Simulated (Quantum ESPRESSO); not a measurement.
# 1T-CrSe2, 1 layer: cutoff convergence, part 2 of 5

Wanted: the cheapest sound input for 1T-CrSe2, 1 layer, from a series that sets result against time.

Quantum ESPRESSO 7.5; plane-wave DFT, PBE, GBRV ultrasoft pseudopotentials.

So far. Step 2 (Ground state: ecutwfc 60 Ry, ecutrho 300 Ry): Inside the slab this potential holds the local part of the pseudopotentials, which can be repulsive at the nuclei; only its value in the vacuum has a meaning of its own.

## Step 3: Self-consistent run: ecutwfc 50 Ry, ecutrho 250 Ry

Input file c1.in:

```
&control
  prefix = 'c1'
  outdir = './out'
  pseudo_dir = './pseudo'
  calculation = 'scf'
  tprnfor = .true.
/
&system
  ibrav = 0
  nat = 3
  ntyp = 2
  ecutwfc = 50
  ecutrho = 250
  occupations = 'smearing'
  smearing = 'fd'
  degauss = 0.004
  assume_isolated = 'esm'
  esm_bc = 'bc1'
  nspin = 2
  starting_magnetization(2) = 0.5
/
&electrons
  conv_thr = 1e-07
  mixing_beta = 0.4
  electron_maxstep = 120
  mixing_mode = 'local-TF'
/
ATOMIC_SPECIES
  Se  78.9710  se_pbe_v1.uspp.F.UPF
  Cr  51.9961  cr_pbe_v1.5.uspp.F.UPF
CELL_PARAMETERS angstrom
  3.21000000000000 0.00000000000000 0.00000000000000
  -1.60500000000000 2.77994154614805 0.00000000000000
  0.00000000000000 0.00000000000000 20.26872513374863
ATOMIC_POSITIONS crystal
  Se  0.666666666667 0.333333333333 -0.080634699819
  Cr  0.000000000000 0.000000000000 0.000000000000
  Se  0.333333333333 0.666666666667 0.080634699819
K_POINTS automatic
  12 12 1 0 0 0
```

The run is started by

```bash
$ OMP_NUM_THREADS=1 mpirun -n 4 pw.x -nk 4 -in c1.in > c1.out
```

Output:

```text
[banner, memory and clock lines left out]
Program PWSCF v.7.5 starts
[...]
Message from routine setup:
[...]
number of electrons       =        26.00
     number of Kohn-Sham states=           17
     kinetic-energy cutoff     =      50.0000  Ry
     charge density cutoff     =     250.0000  Ry
[...]
number of k points=    19  Fermi-Dirac smearing, width (Ry)=  0.0040
[...]
Dense  grid:    81517 G-vectors     FFT dimensions: (  32,  32, 200)
[...]
negative rho (up, down):  1.580E-03 5.534E-04
     Starting wfcs are   18 randomized atomic wfcs
[...]
negative rho (up, down):  6.170E-04 1.153E-03
[...]
estimated scf accuracy    <       0.39382950 Ry
     total magnetization       =     2.70 Bohr mag/cell
     absolute magnetization    =     4.04 Bohr mag/cell
[...]
negative rho (up, down):  2.273E-04 1.554E-03
[...]
estimated scf accuracy    <       0.31713713 Ry
     total magnetization       =     2.51 Bohr mag/cell
     absolute magnetization    =     3.77 Bohr mag/cell
[...]
negative rho (up, down):  6.818E-06 1.879E-03
[...]
estimated scf accuracy    <       0.18120587 Ry
     total magnetization       =     2.43 Bohr mag/cell
     absolute magnetization    =     3.67 Bohr mag/cell
[...]
negative rho (up, down):  2.350E-07 2.042E-03
[...]
estimated scf accuracy    <       0.08695423 Ry
     total magnetization       =     2.37 Bohr mag/cell
     absolute magnetization    =     3.43 Bohr mag/cell
[...]
negative rho (up, down):  0.000E+00 1.956E-03
[...]
estimated scf accuracy    <       0.02571902 Ry
     total magnetization       =     2.26 Bohr mag/cell
     absolute magnetization    =     3.11 Bohr mag/cell
[...]
negative rho (up, down):  0.000E+00 1.979E-03
[...]
estimated scf accuracy    <       0.02012927 Ry
     total magnetization       =     2.35 Bohr mag/cell
     absolute magnetization    =     3.08 Bohr mag/cell
[...]
negative rho (up, down):  0.000E+00 2.068E-03
[...]
estimated scf accuracy    <       0.00614221 Ry
     total magnetization       =     2.32 Bohr mag/cell
     absolute magnetization    =     2.99 Bohr mag/cell
[...]
negative rho (up, down):  0.000E+00 2.054E-03
[...]
estimated scf accuracy    <       0.00820929 Ry
     total magnetization       =     2.32 Bohr mag/cell
     absolute magnetization    =     2.97 Bohr mag/cell
[...]
negative rho (up, down):  0.000E+00 1.981E-03
[...]
estimated scf accuracy    <       0.00563801 Ry
     total magnetization       =     2.29 Bohr mag/cell
     absolute magnetization    =     2.88 Bohr mag/cell
[...]
negative rho (up, down):  1.692E-03 3.790E-03
[...]
estimated scf accuracy    <       0.00195732 Ry
     total magnetization       =     2.32 Bohr mag/cell
     absolute magnetization    =     2.91 Bohr mag/cell
[...]
negative rho (up, down):  1.776E-03 3.867E-03
[...]
estimated scf accuracy    <       0.00383911 Ry
     total magnetization       =     2.34 Bohr mag/cell
     absolute magnetization    =     2.97 Bohr mag/cell
[...]
negative rho (up, down):  1.926E-03 4.082E-03
[...]
estimated scf accuracy    <       0.00027196 Ry
     total magnetization       =     2.31 Bohr mag/cell
     absolute magnetization    =     2.95 Bohr mag/cell
[...]
negative rho (up, down):  7.042E-04 2.730E-03
[...]
estimated scf accuracy    <       0.00025734 Ry
     total magnetization       =     2.30 Bohr mag/cell
     absolute magnetization    =     2.89 Bohr mag/cell
[...]
negative rho (up, down):  7.447E-04 2.753E-03
[...]
estimated scf accuracy    <       0.00019509 Ry
     total magnetization       =     2.29 Bohr mag/cell
     absolute magnetization    =     2.87 Bohr mag/cell
[...]
negative rho (up, down):  2.937E-04 2.221E-03
[...]
estimated scf accuracy    <       0.00003465 Ry
     total magnetization       =     2.30 Bohr mag/cell
     absolute magnetization    =     2.87 Bohr mag/cell
[...]
negative rho (up, down):  2.839E-04 2.202E-03
[...]
estimated scf accuracy    <       0.00027975 Ry
     total magnetization       =     2.31 Bohr mag/cell
     absolute magnetization    =     2.88 Bohr mag/cell
[...]
negative rho (up, down):  2.989E-04 2.211E-03
[...]
estimated scf accuracy    <       0.00012612 Ry
     total magnetization       =     2.30 Bohr mag/cell
     absolute magnetization    =     2.88 Bohr mag/cell
[...]
negative rho (up, down):  2.713E-04 2.176E-03
[...]
estimated scf accuracy    <       0.00000886 Ry
     total magnetization       =     2.30 Bohr mag/cell
     absolute magnetization    =     2.87 Bohr mag/cell
[...]
negative rho (up, down):  2.836E-04 2.191E-03
[...]
estimated scf accuracy    <       0.00000184 Ry
     total magnetization       =     2.30 Bohr mag/cell
     absolute magnetization    =     2.87 Bohr mag/cell
[...]
negative rho (up, down):  2.868E-04 2.194E-03
[...]
estimated scf accuracy    <       0.00000089 Ry
     total magnetization       =     2.30 Bohr mag/cell
     absolute magnetization    =     2.87 Bohr mag/cell
[...]
negative rho (up, down):  2.861E-04 2.194E-03
[...]
the Fermi energy is    -4.9908 ev
!    total energy              =    -262.77883433 Ry
     estimated scf accuracy    <       0.00000002 Ry
     smearing contrib. (-TS)   =      -0.00225758 Ry
     internal energy E=F+TS    =    -262.77657675 Ry
[...]
one-electron contribution =     609.35523330 Ry
     hartree contribution      =    -307.77573612 Ry
     xc contribution           =     -82.01159068 Ry
     ewald contribution        =    -482.34448325 Ry
     total magnetization       =     2.30 Bohr mag/cell
     absolute magnetization    =     2.87 Bohr mag/cell
     convergence has been achieved in  21 iterations
     negative rho (up, down):  2.861E-04 2.194E-03
[...]
Total force =     0.010562     Total SCF correction =     0.000229
[...]
```

Run time: 86 s. Hardware: 4 MPI ranks of Arm Neoverse V1, shared host; peak memory 0.75 GiB.

This step gave:

* free energy: -3575.2882 eV
* energy at zero smearing: -3575.2728 eV
* Fermi energy: -4.991 eV
* site moments: -0.1063, 2.319, -0.1063 μB
* vacuum line at the lower end of the cell, over the Fermi level: 4.991 eV
* vacuum line at the upper end of the cell, over the Fermi level: 4.991 eV

The program's own clock; routines nest. Time by routine:

| routine | wall time (s) | calls |
| --- | --- | --- |
| PWSCF | 85.07 | 1 |
| electrons | 82.72 | 1 |
| c_bands | 54.95 | 21 |
| cegterg | 46.26 | 210 |
| h_psi | 37.38 | 1179 |
| fftw | 34.97 | 26538 |
| vloc_psi | 32.53 | 1179 |
| sum_band | 11.84 | 21 |
| mix_rho | 8.41 | 21 |
| ffts | 5.13 | 2502 |
| v_of_rho | 3.89 | 22 |
| newd | 3.62 | 22 |
| calbec | 3.11 | 1429 |
| add_vuspsi | 2.41 | 1179 |

Counted from each run's own zero (the Fermi level), the vacuum level differs from the first run's by -4 meV.

## Step 4: SCF with pw.x: ecutwfc 40 Ry, ecutrho 200 Ry

c2.in, as its differences from the input of step 3:

```diff
@@ -1,3 +1,3 @@
 &control
-  prefix = 'c1'
+  prefix = 'c2'
   outdir = './out'
@@ -11,4 +11,4 @@
   ntyp = 2
-  ecutwfc = 50
-  ecutrho = 250
+  ecutwfc = 40
+  ecutrho = 200
   occupations = 'smearing'
```

The run is started by

```bash
$ OMP_NUM_THREADS=1 mpirun -n 4 pw.x -nk 4 -in c2.in > c2.out
```

Output:

```text
[banner, memory and clock lines left out]
Program PWSCF v.7.5 starts
[...]
Message from routine setup:
[...]
number of electrons       =        26.00
     number of Kohn-Sham states=           17
     kinetic-energy cutoff     =      40.0000  Ry
     charge density cutoff     =     200.0000  Ry
[...]
number of k points=    19  Fermi-Dirac smearing, width (Ry)=  0.0040
[...]
Dense  grid:    58439 G-vectors     FFT dimensions: (  27,  27, 180)
[...]
negative rho (up, down):  2.455E-03 8.470E-04
     Starting wfcs are   18 randomized atomic wfcs
[...]
negative rho (up, down):  1.302E-03 1.862E-03
[...]
estimated scf accuracy    <       0.40135469 Ry
     total magnetization       =     2.68 Bohr mag/cell
     absolute magnetization    =     4.04 Bohr mag/cell
[...]
negative rho (up, down):  7.130E-04 2.474E-03
[...]
estimated scf accuracy    <       0.32300760 Ry
     total magnetization       =     2.50 Bohr mag/cell
     absolute magnetization    =     3.77 Bohr mag/cell
[...]
negative rho (up, down):  2.872E-04 2.966E-03
[...]
estimated scf accuracy    <       0.18200097 Ry
     total magnetization       =     2.43 Bohr mag/cell
     absolute magnetization    =     3.66 Bohr mag/cell
[...]
negative rho (up, down):  7.539E-05 3.174E-03
[...]
estimated scf accuracy    <       0.08653634 Ry
     total magnetization       =     2.36 Bohr mag/cell
     absolute magnetization    =     3.42 Bohr mag/cell
[...]
negative rho (up, down):  2.027E-05 3.029E-03
[...]
estimated scf accuracy    <       0.02736715 Ry
     total magnetization       =     2.25 Bohr mag/cell
     absolute magnetization    =     3.08 Bohr mag/cell
[...]
negative rho (up, down):  1.175E-05 3.059E-03
[...]
estimated scf accuracy    <       0.03055209 Ry
     total magnetization       =     2.36 Bohr mag/cell
     absolute magnetization    =     3.10 Bohr mag/cell
[...]
negative rho (up, down):  3.649E-06 3.197E-03
[...]
estimated scf accuracy    <       0.00806164 Ry
     total magnetization       =     2.33 Bohr mag/cell
     absolute magnetization    =     3.01 Bohr mag/cell
[...]
negative rho (up, down):  5.136E-06 3.214E-03
[...]
estimated scf accuracy    <       0.00532800 Ry
     total magnetization       =     2.34 Bohr mag/cell
     absolute magnetization    =     3.00 Bohr mag/cell
[...]
negative rho (up, down):  6.498E-05 3.081E-03
[...]
estimated scf accuracy    <       0.00303136 Ry
     total magnetization       =     2.31 Bohr mag/cell
     absolute magnetization    =     2.93 Bohr mag/cell
[...]
negative rho (up, down):  2.270E-03 5.021E-03
[...]
estimated scf accuracy    <       0.00107568 Ry
     total magnetization       =     2.32 Bohr mag/cell
     absolute magnetization    =     2.90 Bohr mag/cell
[...]
negative rho (up, down):  3.312E-03 6.398E-03
[...]
estimated scf accuracy    <       0.01492716 Ry
     total magnetization       =     2.33 Bohr mag/cell
     absolute magnetization    =     3.00 Bohr mag/cell
[...]
negative rho (up, down):  2.220E-03 4.975E-03
[...]
estimated scf accuracy    <       0.00051535 Ry
     total magnetization       =     2.30 Bohr mag/cell
     absolute magnetization    =     2.89 Bohr mag/cell
[...]
negative rho (up, down):  2.178E-03 4.561E-03
[...]
estimated scf accuracy    <       0.00015038 Ry
     total magnetization       =     2.30 Bohr mag/cell
     absolute magnetization    =     2.88 Bohr mag/cell
[...]
negative rho (up, down):  1.716E-03 3.824E-03
[...]
estimated scf accuracy    <       0.00009072 Ry
     total magnetization       =     2.30 Bohr mag/cell
     absolute magnetization    =     2.89 Bohr mag/cell
[...]
negative rho (up, down):  1.687E-03 3.718E-03
[...]
estimated scf accuracy    <       0.00001768 Ry
     total magnetization       =     2.30 Bohr mag/cell
     absolute magnetization    =     2.88 Bohr mag/cell
[...]
negative rho (up, down):  1.712E-03 3.738E-03
[...]
estimated scf accuracy    <       0.00001170 Ry
     total magnetization       =     2.30 Bohr mag/cell
     absolute magnetization    =     2.88 Bohr mag/cell
[...]
negative rho (up, down):  1.691E-03 3.718E-03
[...]
estimated scf accuracy    <       0.00000102 Ry
     total magnetization       =     2.30 Bohr mag/cell
     absolute magnetization    =     2.88 Bohr mag/cell
[...]
negative rho (up, down):  1.677E-03 3.705E-03
[...]
estimated scf accuracy    <       0.00000492 Ry
     total magnetization       =     2.30 Bohr mag/cell
     absolute magnetization    =     2.88 Bohr mag/cell
[...]
negative rho (up, down):  1.678E-03 3.709E-03
[...]
the Fermi energy is    -4.9972 ev
!    total energy              =    -262.77861840 Ry
     estimated scf accuracy    <       0.00000003 Ry
     smearing contrib. (-TS)   =      -0.00224673 Ry
     internal energy E=F+TS    =    -262.77637167 Ry
[...]
one-electron contribution =     609.36649849 Ry
     hartree contribution      =    -307.78602182 Ry
     xc contribution           =     -82.01236509 Ry
     ewald contribution        =    -482.34448325 Ry
     total magnetization       =     2.30 Bohr mag/cell
     absolute magnetization    =     2.88 Bohr mag/cell
     convergence has been achieved in  19 iterations
     negative rho (up, down):  1.678E-03 3.709E-03
[...]
Total force =     0.009752     Total SCF correction =     0.000179
[...]
```

Elapsed: 47 s, on 4 MPI ranks; peak memory 0.58 GiB; 3.1 min of CPU time.

Read from the output:

| Property | Result |
| --- | --- |
| free energy | -3575.2852 eV |
| energy at zero smearing | -3575.2700 eV |
| Fermi energy | -4.997 eV |
| absolute magnetization | 2.88 μB |
| site moments | -0.1062, 2.320, -0.1062 μB |
| vacuum line at the lower end of the cell, over the Fermi level | 4.997 eV |
| vacuum line at the upper end of the cell, over the Fermi level | 4.997 eV |

The program's own clock; routines nest. Time by routine:

| routine | wall time (s) | calls |
| --- | --- | --- |
| PWSCF | 46.54 | 1 |
| electrons | 44.9 | 1 |
| c_bands | 29.23 | 19 |
| cegterg | 25.08 | 190 |
| h_psi | 18.9 | 1117 |
| fftw | 16.03 | 24624 |
| vloc_psi | 15.63 | 1117 |
| sum_band | 6.64 | 19 |
| mix_rho | 4.57 | 19 |
| ffts | 2.55 | 2180 |
| newd | 2.36 | 20 |
| v_of_rho | 2.13 | 20 |
| calbec | 2.11 | 1347 |
| add_vuspsi | 1.62 | 1117 |

Counted from each run's own zero (the Fermi level), the vacuum level differs from the first run's by +2 meV.

## Step 5: SCF with pw.x: ecutwfc 34 Ry, ecutrho 170 Ry

c3.in, as its differences from the input of step 4:

```diff
@@ -1,3 +1,3 @@
 &control
-  prefix = 'c2'
+  prefix = 'c3'
   outdir = './out'
@@ -11,4 +11,4 @@
   ntyp = 2
-  ecutwfc = 40
-  ecutrho = 200
+  ecutwfc = 34
+  ecutrho = 170
   occupations = 'smearing'
```

The run is started by

```bash
$ OMP_NUM_THREADS=1 mpirun -n 4 pw.x -nk 4 -in c3.in > c3.out
```

Output:

```text
[banner, memory and clock lines left out]
Program PWSCF v.7.5 starts
[...]
Message from routine setup:
[...]
number of electrons       =        26.00
     number of Kohn-Sham states=           17
     kinetic-energy cutoff     =      34.0000  Ry
     charge density cutoff     =     170.0000  Ry
[...]
number of k points=    19  Fermi-Dirac smearing, width (Ry)=  0.0040
[...]
Dense  grid:    45867 G-vectors     FFT dimensions: (  25,  25, 160)
[...]
negative rho (up, down):  3.388E-03 1.159E-03
     Starting wfcs are   18 randomized atomic wfcs
[...]
negative rho (up, down):  1.357E-03 2.482E-03
[...]
estimated scf accuracy    <       0.40737041 Ry
     total magnetization       =     2.68 Bohr mag/cell
     absolute magnetization    =     4.02 Bohr mag/cell
[...]
negative rho (up, down):  4.423E-04 3.219E-03
[...]
estimated scf accuracy    <       0.33247585 Ry
     total magnetization       =     2.46 Bohr mag/cell
     absolute magnetization    =     3.76 Bohr mag/cell
[...]
negative rho (up, down):  7.370E-05 3.943E-03
[...]
estimated scf accuracy    <       0.18494375 Ry
     total magnetization       =     2.42 Bohr mag/cell
     absolute magnetization    =     3.65 Bohr mag/cell
[...]
negative rho (up, down):  5.284E-05 4.207E-03
[...]
estimated scf accuracy    <       0.08409406 Ry
     total magnetization       =     2.36 Bohr mag/cell
     absolute magnetization    =     3.39 Bohr mag/cell
[...]
negative rho (up, down):  4.332E-06 3.971E-03
[...]
estimated scf accuracy    <       0.02990134 Ry
     total magnetization       =     2.24 Bohr mag/cell
     absolute magnetization    =     3.05 Bohr mag/cell
[...]
negative rho (up, down):  2.623E-06 4.035E-03
[...]
estimated scf accuracy    <       0.03808733 Ry
     total magnetization       =     2.37 Bohr mag/cell
     absolute magnetization    =     3.11 Bohr mag/cell
[...]
negative rho (up, down):  4.704E-06 4.201E-03
[...]
estimated scf accuracy    <       0.00954257 Ry
     total magnetization       =     2.34 Bohr mag/cell
     absolute magnetization    =     3.01 Bohr mag/cell
[...]
negative rho (up, down):  5.832E-06 4.257E-03
[...]
estimated scf accuracy    <       0.00440055 Ry
     total magnetization       =     2.33 Bohr mag/cell
     absolute magnetization    =     3.01 Bohr mag/cell
[...]
negative rho (up, down):  3.691E-06 4.095E-03
[...]
estimated scf accuracy    <       0.00302655 Ry
     total magnetization       =     2.31 Bohr mag/cell
     absolute magnetization    =     2.94 Bohr mag/cell
[...]
negative rho (up, down):  1.676E-03 5.787E-03
[...]
estimated scf accuracy    <       0.00090424 Ry
     total magnetization       =     2.31 Bohr mag/cell
     absolute magnetization    =     2.89 Bohr mag/cell
[...]
negative rho (up, down):  2.378E-03 6.755E-03
[...]
estimated scf accuracy    <       0.00904575 Ry
     total magnetization       =     2.33 Bohr mag/cell
     absolute magnetization    =     2.96 Bohr mag/cell
[...]
negative rho (up, down):  1.361E-03 5.560E-03
[...]
estimated scf accuracy    <       0.00061968 Ry
     total magnetization       =     2.29 Bohr mag/cell
     absolute magnetization    =     2.87 Bohr mag/cell
[...]
negative rho (up, down):  1.067E-03 5.174E-03
[...]
estimated scf accuracy    <       0.00025727 Ry
     total magnetization       =     2.30 Bohr mag/cell
     absolute magnetization    =     2.86 Bohr mag/cell
[...]
negative rho (up, down):  7.303E-04 4.820E-03
[...]
estimated scf accuracy    <       0.00007854 Ry
     total magnetization       =     2.30 Bohr mag/cell
     absolute magnetization    =     2.88 Bohr mag/cell
[...]
negative rho (up, down):  5.976E-04 4.650E-03
[...]
estimated scf accuracy    <       0.00001819 Ry
     total magnetization       =     2.30 Bohr mag/cell
     absolute magnetization    =     2.88 Bohr mag/cell
[...]
negative rho (up, down):  6.034E-04 4.654E-03
[...]
estimated scf accuracy    <       0.00000834 Ry
     total magnetization       =     2.30 Bohr mag/cell
     absolute magnetization    =     2.87 Bohr mag/cell
[...]
negative rho (up, down):  5.830E-04 4.634E-03
[...]
estimated scf accuracy    <       0.00000034 Ry
     total magnetization       =     2.30 Bohr mag/cell
     absolute magnetization    =     2.87 Bohr mag/cell
[...]
negative rho (up, down):  5.834E-04 4.634E-03
[...]
estimated scf accuracy    <       0.00000025 Ry
     total magnetization       =     2.30 Bohr mag/cell
     absolute magnetization    =     2.87 Bohr mag/cell
[...]
negative rho (up, down):  5.862E-04 4.637E-03
[...]
the Fermi energy is    -4.9929 ev
!    total energy              =    -262.77696910 Ry
     estimated scf accuracy    <       0.00000001 Ry
     smearing contrib. (-TS)   =      -0.00226403 Ry
     internal energy E=F+TS    =    -262.77470508 Ry
[...]
one-electron contribution =     609.36479593 Ry
     hartree contribution      =    -307.78170584 Ry
     xc contribution           =     -82.01331191 Ry
     ewald contribution        =    -482.34448325 Ry
     total magnetization       =     2.30 Bohr mag/cell
     absolute magnetization    =     2.87 Bohr mag/cell
     convergence has been achieved in  19 iterations
     negative rho (up, down):  5.862E-04 4.637E-03
[...]
Total force =     0.009848     Total SCF correction =     0.000086
[...]
```

Wall time 40 s (4 MPI ranks); peak memory 0.47 GiB.

Read from the output:

```
free energy                                                    : -3575.2628 eV
energy at zero smearing                                        : -3575.2474 eV
Fermi energy                                                   : -4.993 eV
absolute magnetization                                         : 2.87 μB
site moments                                                   : -0.1065, 2.319, -0.1065 μB
vacuum line at the lower end of the cell, over the Fermi level : 4.993 eV
vacuum line at the upper end of the cell, over the Fermi level : 4.993 eV
```

The program's own clock; routines nest. Time by routine:

| routine | wall time (s) | calls |
| --- | --- | --- |
| PWSCF | 39.68 | 1 |
| electrons | 38.33 | 1 |
| c_bands | 26.3 | 19 |
| cegterg | 22.05 | 190 |
| h_psi | 17.49 | 1092 |
| fftw | 15.88 | 23868 |
| vloc_psi | 15.03 | 1092 |
| sum_band | 5.16 | 19 |
| mix_rho | 4.26 | 19 |
| ffts | 2.64 | 2292 |
| calbec | 1.59 | 1322 |
| v_of_rho | 1.56 | 20 |
| add_vuspsi | 1.21 | 1092 |
| s_psi | 1.19 | 1092 |

Counted from each run's own zero (the Fermi level), the vacuum level differs from the first run's by -2 meV.

(Continued in part 3 of 5.)

[Logs are printed without paths, hosts, clocks, repeated set-up lines and the standing remarks that a program may print on its own settings, such as how far it seeks lower states.]

[Hosts, paths, dates, database ids (printed as entryN), source tags and the programs' standing remarks are cut or masked in the printed files.]

[Maps of the electrostatic potential energy from the unnamed code leave out the sawtooth potential of an applied field or a dipole correction, so their vacuum need not be flat; planar profiles and work functions include it.]
